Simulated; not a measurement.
## A defect in a wire: armchair graphene nanoribbon (N = 8, H edges), Mn in place of one C

Wanted: the relaxed defect and the transmission past it, beside the channels of the perfect wire.

Main program and level: unnamed code; DFT PBE, plane waves, PAW; relaxation of a wire's period, in the first sound run; inputs show where later runs differ.

This is a report of a sequence of runs, with most program output left out.

### 1. Starting point

The cell holds 20 atoms: 16 C and 4 H. Its edges and angles: a = 17.462 Å, b = 7.000 Å, c = 4.260 Å, α = 90.0°, β = 90.0°, γ = 90.0°. Vacuum lies along a and b. The structure's axis is c.

### 2. Relaxing the period

Band widths follow the bond lengths, so the wire is relaxed first. The atoms and the third cell vector are free; the box across stays fixed as vacuum. A Fermi-Dirac smearing is set since the result may be a metal. The pressure printed is a third of the stress's trace over the whole box, vacuum included; only the stress along the axis is relaxed.

input.yaml reads:

```yaml
crystal:
  lattice:
    - [17.462, 0.0, 0.0]
    - [0.0, 7.0, 0.0]
    - [0.0, 0.0, 4.26]
  atoms:
    - { symbol: C, position: [0.253501728, 0.5, 0.0] }
    - { symbol: C, position: [0.394351124, 0.5, 0.0] }
    - { symbol: C, position: [0.53520052, 0.5, 0.0] }
    - { symbol: C, position: [0.676049915, 0.5, 0.0] }
    - { symbol: C, position: [0.253501728, 0.5, 0.333333333] }
    - { symbol: C, position: [0.394351124, 0.5, 0.333333333] }
    - { symbol: C, position: [0.53520052, 0.5, 0.333333333] }
    - { symbol: C, position: [0.676049915, 0.5, 0.333333333] }
    - { symbol: H, position: [0.799541111, 0.5, 0.374413146] }
    - { symbol: H, position: [0.200435231, 0.5, 0.458920188] }
    - { symbol: C, position: [0.323926426, 0.5, 0.5] }
    - { symbol: C, position: [0.464775822, 0.5, 0.5] }
    - { symbol: C, position: [0.605625218, 0.5, 0.5] }
    - { symbol: C, position: [0.746474613, 0.5, 0.5] }
    - { symbol: C, position: [0.323926426, 0.5, 0.833333333] }
    - { symbol: C, position: [0.464775822, 0.5, 0.833333333] }
    - { symbol: C, position: [0.605625218, 0.5, 0.833333333] }
    - { symbol: C, position: [0.746474613, 0.5, 0.833333333] }
    - { symbol: H, position: [0.200435231, 0.5, 0.874413146] }
    - { symbol: H, position: [0.799541111, 0.5, 0.958920188] }
kpoints:
  mp_grid: { grid: [1, 1, 19] }
scf:
  occupations: { method: fermi_dirac, width: 0.05 }
hamiltonian:
  xc: pbe
relax:
  cell: { fix: [a, b, alpha, beta, gamma] }
  max_steps: 60
```

Run with:

```console
> dft run input.yaml --threads 16 --pin off --max-ram 61440MiB --backend cuda --events-out ev --progress --plain --runs-dir out --max-vram 78GiB
```

Wall time 3 s (1 × NVIDIA GB200 with 16 threads of Arm Neoverse V2, shared host); peak memory 1.2 GiB; 12 s of CPU time.

Relaxation path:

```tsv
step	energy less that of the first step (eV)	largest force component (eV/Å)	pressure (GPa)	volume (Å³)
1	0.0000	2.4377	0.53	520.72
2	-0.1974	0.7439	0.15	524.49
3	-0.2134	0.0457	0.07	525.02
4	-0.2135	0.0143	0.03	525.13
5	-0.2135	0.0110	0.04	525.10
6	-0.2135	0.0009	0.03	525.12
7*	-0.2179	0.0007	0.04	525.12
```

Relaxation steps marked * repeat the geometry before them on a plane-wave basis chosen anew for their cell, so energy and pressure can jump there.

The run keeps the 8 symmetry operations that it works with, so distortions that break them were not tested.

```tsv
cell as run	before	after	change
c (Å)	4.260	4.296	+0.8 %
```

The atoms that moved most (Å, along periodic axes as changes of fractional coordinates times the final cell, across vacuum about the mean position):

```tsv
atom	dx	dy	dz	length
H10	-0.015	0.000	-0.056	0.058
H20	0.015	0.000	-0.056	0.058
H19	-0.015	0.000	0.056	0.058
H9	0.015	0.000	0.056	0.058
C1	0.016	0.000	0.031	0.035
C5	0.016	0.000	-0.031	0.035
C14	-0.016	0.000	0.031	0.035
C18	-0.016	0.000	-0.031	0.035
```

This step gave:

| Property | Result |
| --- | --- |
| energy at zero smearing | -4078.2502 eV |
| cell length along the wire | 4.296 Å |

The cell's length comes to 4.296 Å with spin left out.

### 3. The perfect wire

This step: DFT PBE, plane waves, PAW; channels and complex bands of a perfect wire.

At the relaxed period the Bloch states of the perfect wire are found at each energy: those that move forward count the open channels, and those that decay describe how a disturbance dies away inside the wire itself. An energy step of 0.035 eV is under the 0.039 eV that the program asks for its thermal average at 300 K.

input.yaml reads:

```yaml
crystal:
  lattice:
    - [17.462, 0.0, 0.0]
    - [0.0, 7.0, 0.0]
    - [0.0, 0.0, 4.2959852446]
  atoms:
    - { symbol: C, position: [0.254433467, 0.5, 0.007218389] }
    - { symbol: C, position: [0.393956977, 0.5, 0.999879906] }
    - { symbol: C, position: [0.535233135, 0.5, 0.000615228] }
    - { symbol: C, position: [0.676546807, 0.5, 0.999381715] }
    - { symbol: C, position: [0.254433467, 0.5, 0.326114945] }
    - { symbol: C, position: [0.393956977, 0.5, 0.333453428] }
    - { symbol: C, position: [0.535233135, 0.5, 0.332718106] }
    - { symbol: C, position: [0.676546807, 0.5, 0.333951618] }
    - { symbol: H, position: [0.800420739, 0.5, 0.387504248] }
    - { symbol: H, position: [0.199555602, 0.5, 0.445829085] }
    - { symbol: C, position: [0.323429535, 0.5, 0.499381715] }
    - { symbol: C, position: [0.464743207, 0.5, 0.500615228] }
    - { symbol: C, position: [0.606019364, 0.5, 0.499879906] }
    - { symbol: C, position: [0.745542874, 0.5, 0.507218389] }
    - { symbol: C, position: [0.323429535, 0.5, 0.833951618] }
    - { symbol: C, position: [0.464743207, 0.5, 0.832718106] }
    - { symbol: C, position: [0.606019364, 0.5, 0.833453428] }
    - { symbol: C, position: [0.745542874, 0.5, 0.826114945] }
    - { symbol: H, position: [0.199555602, 0.5, 0.887504248] }
    - { symbol: H, position: [0.800420739, 0.5, 0.945829085] }
kpoints:
  mp_grid: { grid: [1, 1, 19] }
scf:
  occupations: { method: fermi_dirac, width: 0.05 }
hamiltonian:
  xc: pbe
output:
  transmission:
    e_range: [-1.5, 1.5]
    de: 0.035
    kmesh: [1, 1]
    reduced_basis: true
    leads: [[0, 0]]
```

Elapsed: 2.5 min, on 1 × NVIDIA GB200 with 16 threads; peak memory 14 GiB.

Numbers from this step:

```yaml
channels_of_the_lower_lead: 0
conductance_of_the_lead_as_this_run_defines_it: 0.01418 G₀
slowest_decay_in_the_lead_at_its_filling_level: 0.0237 Å⁻¹
band_gap_on_the_path_through_both_edges: 0.2557 eV
```

Table of open channels of the lead, one spin by energy, zero at the Fermi level:

energy (eV), open channels of the lead, one spin and a bar:
```
    -1.50       2.00 ##############################
    -1.43       2.00 ##############################
    -1.32       2.00 ##############################
    -1.25       2.00 ##############################
    -1.19       1.00 ###############
    -1.11       1.00 ###############
    -1.01       1.00 ###############
    -0.94       1.00 ###############
    -0.87       1.00 ###############
    -0.77       1.00 ###############
    -0.69       1.00 ###############
    -0.62       1.00 ###############
    -0.52       1.00 ###############
    -0.45       1.00 ###############
    -0.38       1.00 ###############
    -0.31       1.00 ###############
    -0.20       1.00 ###############
    -0.14       1.00 ###############
    -0.07       0.00 
     0.01       0.00 
     0.04       0.00 
     0.11       0.00 
     0.18       1.00 ###############
     0.28       1.00 ###############
     0.35       1.00 ###############
     0.42       1.00 ###############
     0.49       1.00 ###############
     0.60       1.00 ###############
     0.67       1.00 ###############
     0.74       1.00 ###############
     0.84       1.00 ###############
     0.92       1.00 ###############
     0.98       1.00 ###############
     1.09       1.00 ###############
     1.16       2.00 ##############################
     1.23       2.00 ##############################
     1.30       2.00 ##############################
     1.41       2.00 ##############################
     1.48       2.00 ##############################
```

The slowest values at each energy, most degenerate partners merged, listed up to 1.5 1/Å. Im kz of the slowest decaying states against energy, zero at the Fermi level:

```tsv
energy (eV)	decay 1 (Å⁻¹)	decay 2 (Å⁻¹)	decay 3 (Å⁻¹)	decay 4 (Å⁻¹)
-1.500	0.156	0.437	0.446	0.454
-1.395	0.167	0.444	0.455	0.470
-1.290	0.175	0.450	0.463	0.482
-1.185	0.0471	0.183	0.455	0.470
-1.115	0.0703	0.187	0.459	0.474
-1.010	0.0931	0.193	0.464	0.481
-0.905	0.109	0.198	0.469	0.486
-0.800	0.122	0.202	0.473	0.492
-0.695	0.132	0.205	0.478	0.497
-0.590	0.139	0.207	0.482	0.502
-0.485	0.145	0.208	0.486	0.505
-0.415	0.148	0.209	0.488	0.504
-0.310	0.151	0.209	0.491	0.500
-0.205	0.153	0.209	0.494	0.496
-0.100	0.0149	0.154	0.208	0.491
0.005	0.0237	0.154	0.206	0.484
0.110	0.0119	0.152	0.204	0.477
0.215	0.149	0.201	0.469	0.504
0.285	0.147	0.198	0.463	0.506
0.390	0.141	0.194	0.453	0.508
0.495	0.135	0.189	0.442	0.509
0.600	0.126	0.183	0.429	0.510
0.705	0.116	0.176	0.415	0.511
0.810	0.102	0.168	0.400	0.512
0.915	0.0844	0.159	0.383	0.513
0.985	0.0688	0.152	0.370	0.513
1.090	0.0288	0.141	0.349	0.513
1.195	0.127	0.326	0.514	0.532
1.300	0.111	0.298	0.513	0.531
1.405	0.0908	0.264	0.513	0.529
```

By hand: the program gives 8.9861 × 10^11 S/m² over the cell's cross-section of 122.23 Å² = 1.222 × 10^-18 m², so one cell conducts 1.098 × 10^-6 S. Divided by G0 = 2e²/h = 7.748 × 10^-5 S this is 0.0142 G0, a resistance of 910 kΩ.

At the computed energy nearest the Fermi level there are 0 channels a spin, and the thermal average gives 0.0142 G₀; the gap is 0.26 eV.

### 4. Relaxation of the scattering region

This step: DFT PBE, plane waves, PAW; relaxation of a junction in a wire, ends held.

System of this step: armchair graphene nanoribbon (N = 8, H edges), Mn in place of one C. The cell holds 140 atoms: 111 C, 28 H and 1 Mn. Cell: a = 17.462 Å, b = 7.000 Å, c = 30.072 Å, α = 90.0°, β = 90.0°, γ = 90.0°. Regions: held atoms, 80 atoms (64 C and 16 H); free atoms, 60 atoms (47 C, 12 H and 1 Mn). Vacuum lies along a and b. The structure's axis is c.

60 atoms at the defect are free to relax, while 80 stay where the perfect wire has them, so that the ends still repeat as a lead.

input.yaml reads:

```yaml
crystal:
  lattice:
    - [17.462, 0.0, 0.0]
    - [0.0, 7.0, 0.0]
    - [0.0, 0.0, 30.071896712]
  atoms:
    - { symbol: C, position: [0.254433467, 0.5, 0.001031198] }
    - { symbol: C, position: [0.393956977, 0.5, 0.999982844] }
    - { symbol: C, position: [0.535233135, 0.5, 8.789e-05] }
    - { symbol: C, position: [0.676546807, 0.5, 0.999911674] }
    - { symbol: C, position: [0.254433467, 0.5, 0.046587849] }
    - { symbol: C, position: [0.393956977, 0.5, 0.047636204] }
    - { symbol: C, position: [0.535233135, 0.5, 0.047531158] }
    - { symbol: C, position: [0.676546807, 0.5, 0.047707374] }
    - { symbol: H, position: [0.800420739, 0.5, 0.05535775] }
    - { symbol: H, position: [0.199555602, 0.5, 0.063689869] }
    - { symbol: C, position: [0.323429535, 0.5, 0.071340245] }
    - { symbol: C, position: [0.464743207, 0.5, 0.071516461] }
    - { symbol: C, position: [0.606019364, 0.5, 0.071411415] }
    - { symbol: C, position: [0.745542874, 0.5, 0.07245977] }
    - { symbol: C, position: [0.323429535, 0.5, 0.119135945] }
    - { symbol: C, position: [0.464743207, 0.5, 0.118959729] }
    - { symbol: C, position: [0.606019364, 0.5, 0.119064775] }
    - { symbol: C, position: [0.745542874, 0.5, 0.118016421] }
    - { symbol: H, position: [0.199555602, 0.5, 0.126786321] }
    - { symbol: H, position: [0.800420739, 0.5, 0.135118441] }
    - { symbol: C, position: [0.254433467, 0.5, 0.143888341] }
    - { symbol: C, position: [0.393956977, 0.5, 0.142839987] }
    - { symbol: C, position: [0.535233135, 0.5, 0.142945033] }
    - { symbol: C, position: [0.676546807, 0.5, 0.142768816] }
    - { symbol: C, position: [0.254433467, 0.5, 0.189444992] }
    - { symbol: C, position: [0.393956977, 0.5, 0.190493347] }
    - { symbol: C, position: [0.535233135, 0.5, 0.190388301] }
    - { symbol: C, position: [0.676546807, 0.5, 0.190564517] }
    - { symbol: H, position: [0.800420739, 0.5, 0.198214893] }
    - { symbol: H, position: [0.199555602, 0.5, 0.206547012] }
[... 104 atom lines left out ...]
    - { symbol: C, position: [0.323429535, 0.5, 0.976278803] }
    - { symbol: C, position: [0.464743207, 0.5, 0.976102587] }
    - { symbol: C, position: [0.606019364, 0.5, 0.976207633] }
    - { symbol: C, position: [0.745542874, 0.5, 0.975159278] }
    - { symbol: H, position: [0.199555602, 0.5, 0.983929178] }
    - { symbol: H, position: [0.800420739, 0.5, 0.992261298] }
magnetization:
  spin_polarized: true
kpoints:
  mp_grid: { grid: [1, 1, 1] }
scf:
  occupations: { method: fermi_dirac, width: 0.1 }
hamiltonian:
  xc: pbe
relax:
  constraints:
    - { sites: [0, 1, 2, 3, 4, 5, 6, 7, 8, 9, 10, 11, 12, 13, 14, 15, 16, 17, 18, 19, 20, 21, 22, 23, 24, 25, 26, 27, 28, 29, 30, 31, 32, 33, 34, 35, 36, 37, 38, 39, 100, 101, 102, 103, 104, 105, 106, 107, 108, 109, 110, 111, 112, 113, 114, 115, 116, 117, 118, 119, 120, 121, 122, 123, 124, 125, 126, 127, 128, 129, 130, 131, 132, 133, 134, 135, 136, 137, 138, 139] }
  f_tol: 0.04
  max_steps: 35
```

Elapsed: 27 s, on 1 × NVIDIA GB200 with 16 threads; peak memory 2.2 GiB; 80 s of CPU time.

The steps of the relaxation:

```tsv
step	energy less that of the first step (eV)	largest force component (eV/Å)
1	0.0000	12.8982
2	-2.8724	7.6361
3	-4.4549	2.8065
4	-4.7671	0.8111
5	-4.8653	0.2203
6	-4.9031	0.1364
7	-4.9292	0.2039
8	-4.9430	0.3311
9	-4.9645	0.3598
10	-4.9884	0.2900
11	-5.0046	0.2078
12	-5.0137	0.1341
13	-5.0163	0.0674
14	-5.0175	0.0370
15	-5.0181	0.0381
16	-5.0185	0.0301
```

The atoms that moved most (Å):

```tsv
atom	dx	dy	dz	length
H79	-0.004	-1.165	0.085	1.168
H70	0.025	1.002	-0.068	1.005
H90	0.145	-0.907	0.185	0.937
H59	0.033	0.803	-0.095	0.809
C65	0.014	0.801	-0.067	0.804
C61	0.010	0.675	-0.071	0.679
C71	0.006	0.664	-0.085	0.670
C81	-0.170	-0.598	0.068	0.625
```

This step gave:

```yaml
energy_at_zero_smearing: -32190.6652 eV
total_moment: 2.179 μB
absolute_moment: 3.206 μB
```

Site moment by element, in μB:

```tsv
element	atoms	mean	spread (r.m.s.)	least	largest
C	111	0.00	0.01	-0.04	0.01
H	28	0.00	0.00	0.00	0.00
Mn	1	1.86	0.00	1.86	1.86
```

The atoms farthest from the mean of their element:

```tsv
atom	x, y, z (Å)	site moment (μB)
C71	5.65, 4.16, 14.95	-0.04
C82	6.91, 3.70, 17.22	-0.04
C81	4.27, 2.90, 17.28	-0.03
C86	6.88, 3.55, 18.63	0.01
C66	6.89, 3.90, 14.30	0.01
C76	8.11, 3.66, 16.47	0.01
C65	4.46, 4.30, 14.22	0.01
C55	5.65, 3.91, 12.15	0.01
```

The largest force component on a free atom ends at 0.030 eV/Å, under the limit of 0.04. Mn ends nearest to C at 1.82 Å, C at 1.84 Å, C at 1.84 Å and C at 2.49 Å; its sphere holds +1.86 μB. 5 atoms of the wire itself, hydrogen apart, moved by over 0.45 Å, up to 0.80 Å.

### 5. Transmission

This step: DFT PBE, plane waves, PAW; transmission of a junction in a wire.

The cell is now read as a scatterer between two semi-infinite leads, named by two sites one period apart. The scattering states in its self-consistent potential are matched to the leads' states at each energy. One point across is taken, as for a wire in vacuum.

Changes to input.yaml since step 4:

```diff
@@ -46,11 +46,18 @@
 kpoints:
-  mp_grid: { grid: [1, 1, 1] }
+  mp_grid: { grid: [1, 1, 3] }
 scf:
-  occupations: { method: fermi_dirac, width: 0.1 }
+  occupations: { method: fermi_dirac, width: 0.05 }
 hamiltonian:
   xc: pbe
-relax:
-  constraints:
-    - { sites: [0, 1, 2, 3, 4, 5, 6, 7, 8, 9, 10, 11, 12, 13, 14, 15, 16, 17, 18, 19, 20, 21, 22, 23, 24, 25, 26, 27, 28, 29, 30, 31, 32, 33, 34, 35, 36, 37, 38, 39, 100, 101, 102, 103, 104, 105, 106, 107, 108, 109, 110, 111, 112, 113, 114, 115, 116, 117, 118, 119, 120, 121, 122, 123, 124, 125, 126, 127, 128, 129, 130, 131, 132, 133, 134, 135, 136, 137, 138, 139] }
-  f_tol: 0.04
-  max_steps: 35
+output:
+  transmission:
+    e_range: [-1.5, 1.5]
+    de: 0.035
+    kmesh: [1, 1]
+    reduced_basis: true
+    leads: [[120, 0]]
+  dos: { projected: true, e_range: [-4, 3] }
+  write_potential: true
+  write_density: true
+  volumetric_format: npy
+  elf: true
```

Atom lines that are left out differ too.

Wall time 6.5 min (1 × NVIDIA GB200 with 16 threads); peak memory 18 GiB; 69 min of CPU time.

This step gave:

```yaml
energy_at_zero_smearing: -32190.7637 eV
total_moment: 2.581 μB
absolute_moment: 3.311 μB
transmission_at_the_fermi_level_spin_up: 0
transmission_at_the_fermi_level_spin_down: 0
channels_at_the_energy_nearest_the_fermi_level_spin_up: 0
channels_at_the_energy_nearest_the_fermi_level_spin_down: 0
potential_step_in_the_lower_lead: 28.2 meV
slowest_decay_in_the_lead_at_its_filling_level: 0.0234 Å⁻¹
conductance_of_the_junction: 0.007187 G₀
```

The transmission by energy, zero at the Fermi level:

```tsv
energy (eV)	spin up	spin down
-1.50	1	1.22
-1.40	1.00	1.23
-1.29	0.977	1.17
-1.19	0.842	0.635
-1.08	0.828	0.722
-0.97	0.770	0.740
-0.87	0.695	0.745
-0.77	0.595	0.742
-0.69	0.511	0.738
-0.59	0.357	0.730
-0.48	0.185	0.720
-0.38	0.0456	0.709
-0.28	3.8e-4	0.699
-0.17	0.0377	0.696
-0.07	0	0
0.01	0	0
0.04	0	0
0.14	0	0
0.25	0.454	0.0101
0.35	0.585	0.387
0.46	0.665	0.760
0.56	0.721	0.828
0.67	0.759	0.216
0.74	0.774	0.419
0.78	0.777	0.414
0.84	0.771	0.318
0.95	0.647	0.0639
1.05	0.873	0.0927
1.16	0.960	0.835
1.26	1.13	1.10
1.37	1.46	1.39
1.48	1.56	1.63
```

Table of open channels of the lead by energy, zero at the Fermi level:

```tsv
energy (eV)	spin up	spin down
-1.500	2	2
-1.395	2	2
-1.290	2	2
-1.185	1	1
-1.115	1	1
-1.010	1	1
-0.905	1	1
-0.800	1	1
-0.695	1	1
-0.590	1	1
-0.485	1	1
-0.415	1	1
-0.310	1	1
-0.205	1	1
-0.100	0	1
0.005	0	0
0.110	0	0
0.215	1	1
0.285	1	1
0.390	1	1
0.495	1	1
0.600	1	1
0.705	1	1
0.810	1	1
0.915	1	1
0.985	1	1
1.090	1	1
1.195	2	2
1.300	2	2
1.405	2	2
```

Site moment by element, in μB:

```tsv
element	atoms	mean	spread (r.m.s.)	least	largest
C	111	0.00	0.01	-0.04	0.02
H	28	0.00	0.00	0.00	0.00
Mn	1	1.95	0.00	1.95	1.95
```

The atoms farthest from the mean of their element:

```tsv
atom	x, y, z (Å)	site moment (μB)
C71	5.65, 4.16, 14.95	-0.04
C82	6.91, 3.70, 17.22	-0.04
C81	4.27, 2.90, 17.28	-0.03
C66	6.89, 3.90, 14.30	0.02
C86	6.88, 3.55, 18.63	0.01
C76	8.11, 3.66, 16.47	0.01
C55	5.65, 3.91, 12.15	0.01
C65	4.46, 4.30, 14.22	0.01
```

By hand: the program gives 4.5554 × 10^11 S/m² over the cell's cross-section of 122.23 Å² = 1.222 × 10^-18 m², so one cell conducts 5.568 × 10^-7 S. Divided by G0 = 2e²/h = 7.748 × 10^-5 S this is 0.00719 G0, a resistance of 1796 kΩ.

The conductance is 0.00719 G₀, with 0 spin-up and 0 spin-down channels open in the lead; the transmission at the nearest energy alone would give 0 G₀, so T(E) varies within the thermal window. The lead's Hamiltonian steps by 28.2 meV, which the program calls too much for a lead. The largest term of the program's error estimate is 199 %, from the steps of its leads' Hamiltonians or their offsets.

### 6. Summary of results

| Property | Result |
| --- | --- |
| conductance of the perfect wire | 0.0142 G₀ |
| conductance, Mn in place of one C | 0.00719 G₀ (one error term of 199 %, so a rough value at best) |

**Reading.** Summed over the computed window, 55 % of the lead's open channels pass the defect; the conductance at 300 K is 0.00719 G₀. A plain interpolation of the computed T(E) gives 0.00733 G₀ for that run; the program's 0.00719 G₀ comes from its own average, which also places band edges between the computed energies. Transport is coherent and elastic here: the atoms are frozen, so scattering by vibrations plays no part. With Mn in place of one C several atoms of the wire itself moved far in the relaxation, so the changed stretch between the held leads may scatter as well as the defect. No search over magnetic orders was made; another may lie lower. In 1 run the program finds the step of the lead's Hamiltonian too large, so longer leads may change the transmission. One term of the program's error estimate for a conductance, of a junction or of the perfect wire, reaches 199 % in this session. The program marked the mesh across the current as unconverged: one point across may be too few, as where atoms come near their images or a face has no vacuum. The second SCF at the leads' temperature was given up in a run, so its level rests on the typed smearing.

[Logs are printed without paths, hosts, clocks, repeated set-up lines and the standing remarks that a program may print on its own settings, such as how far it seeks lower states.]

[Hosts, paths, dates, database ids (printed as entryN), source tags and the programs' standing remarks are cut or masked in the printed files.]
